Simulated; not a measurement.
Computed results, one entry a study.

6-layer 2H-MoTe2 (2H stacking) in a perpendicular field. The cell holds 18 atoms: 12 Te and 6 Mo. Cell: a = 3.498 Å, b = 3.498 Å, c = 55.877 Å, α = 90.0°, β = 90.0°, γ = 120.0°. Regions: layer 1: 2H-MoTe2, 3 atoms (2 Te and 1 Mo); layer 2: 2H-MoTe2, 3 atoms (2 Te and 1 Mo); layer 3: 2H-MoTe2, 3 atoms (2 Te and 1 Mo); layer 4: 2H-MoTe2, 3 atoms (2 Te and 1 Mo); layer 5: 2H-MoTe2, 3 atoms (2 Te and 1 Mo); layer 6: 2H-MoTe2, 3 atoms (2 Te and 1 Mo). Vacuum lies along c. The calculation used plane-wave DFT, PBE-D3(BJ), built-in PAW (and 1 further level or step), with cutoff 420 eV, 18×18×1 k-mesh, Fermi-Dirac occupations, smearing width 0.02585 eV, 6 layers, stack 6-layer 2H-MoTe2 (2H stacking), PAW set soft 2 in one of its runs. The gap without field is 0.643 eV, the ionisation energy, upper face is 4.63 eV and the electron affinity, upper face is 3.99 eV. The equivalent conductor thickness, atoms held is 37.9 Å. It took 6 runs, 63 min in all on 4 threads of Arm Neoverse V1, shared host (the runs of this entry). The induced dipole equals that of a perfect conductor 37.91 Å thick, while the outer atoms lie 37.88 Å apart; an out-of-plane ε follows only once a thickness t is chosen, by 1 − 1/ε = 37.91 Å / t. The gap goes from 0.64 eV to 0.18 eV at 0.3 V/Å. The program's warnings: xc potential rough in thin density. Semilocal functionals give gaps that are too small, and excitons are not included. Spin-orbit coupling is left out, which matters for the bands of elements this heavy.

[Hosts, paths, dates, database ids (printed as entryN), source tags and the programs' standing remarks are cut or masked in the printed files.]

[Maps of the electrostatic potential energy from the program leave out the sawtooth potential of an applied field or a dipole correction, so their vacuum need not be flat; planar profiles and work functions include it.]
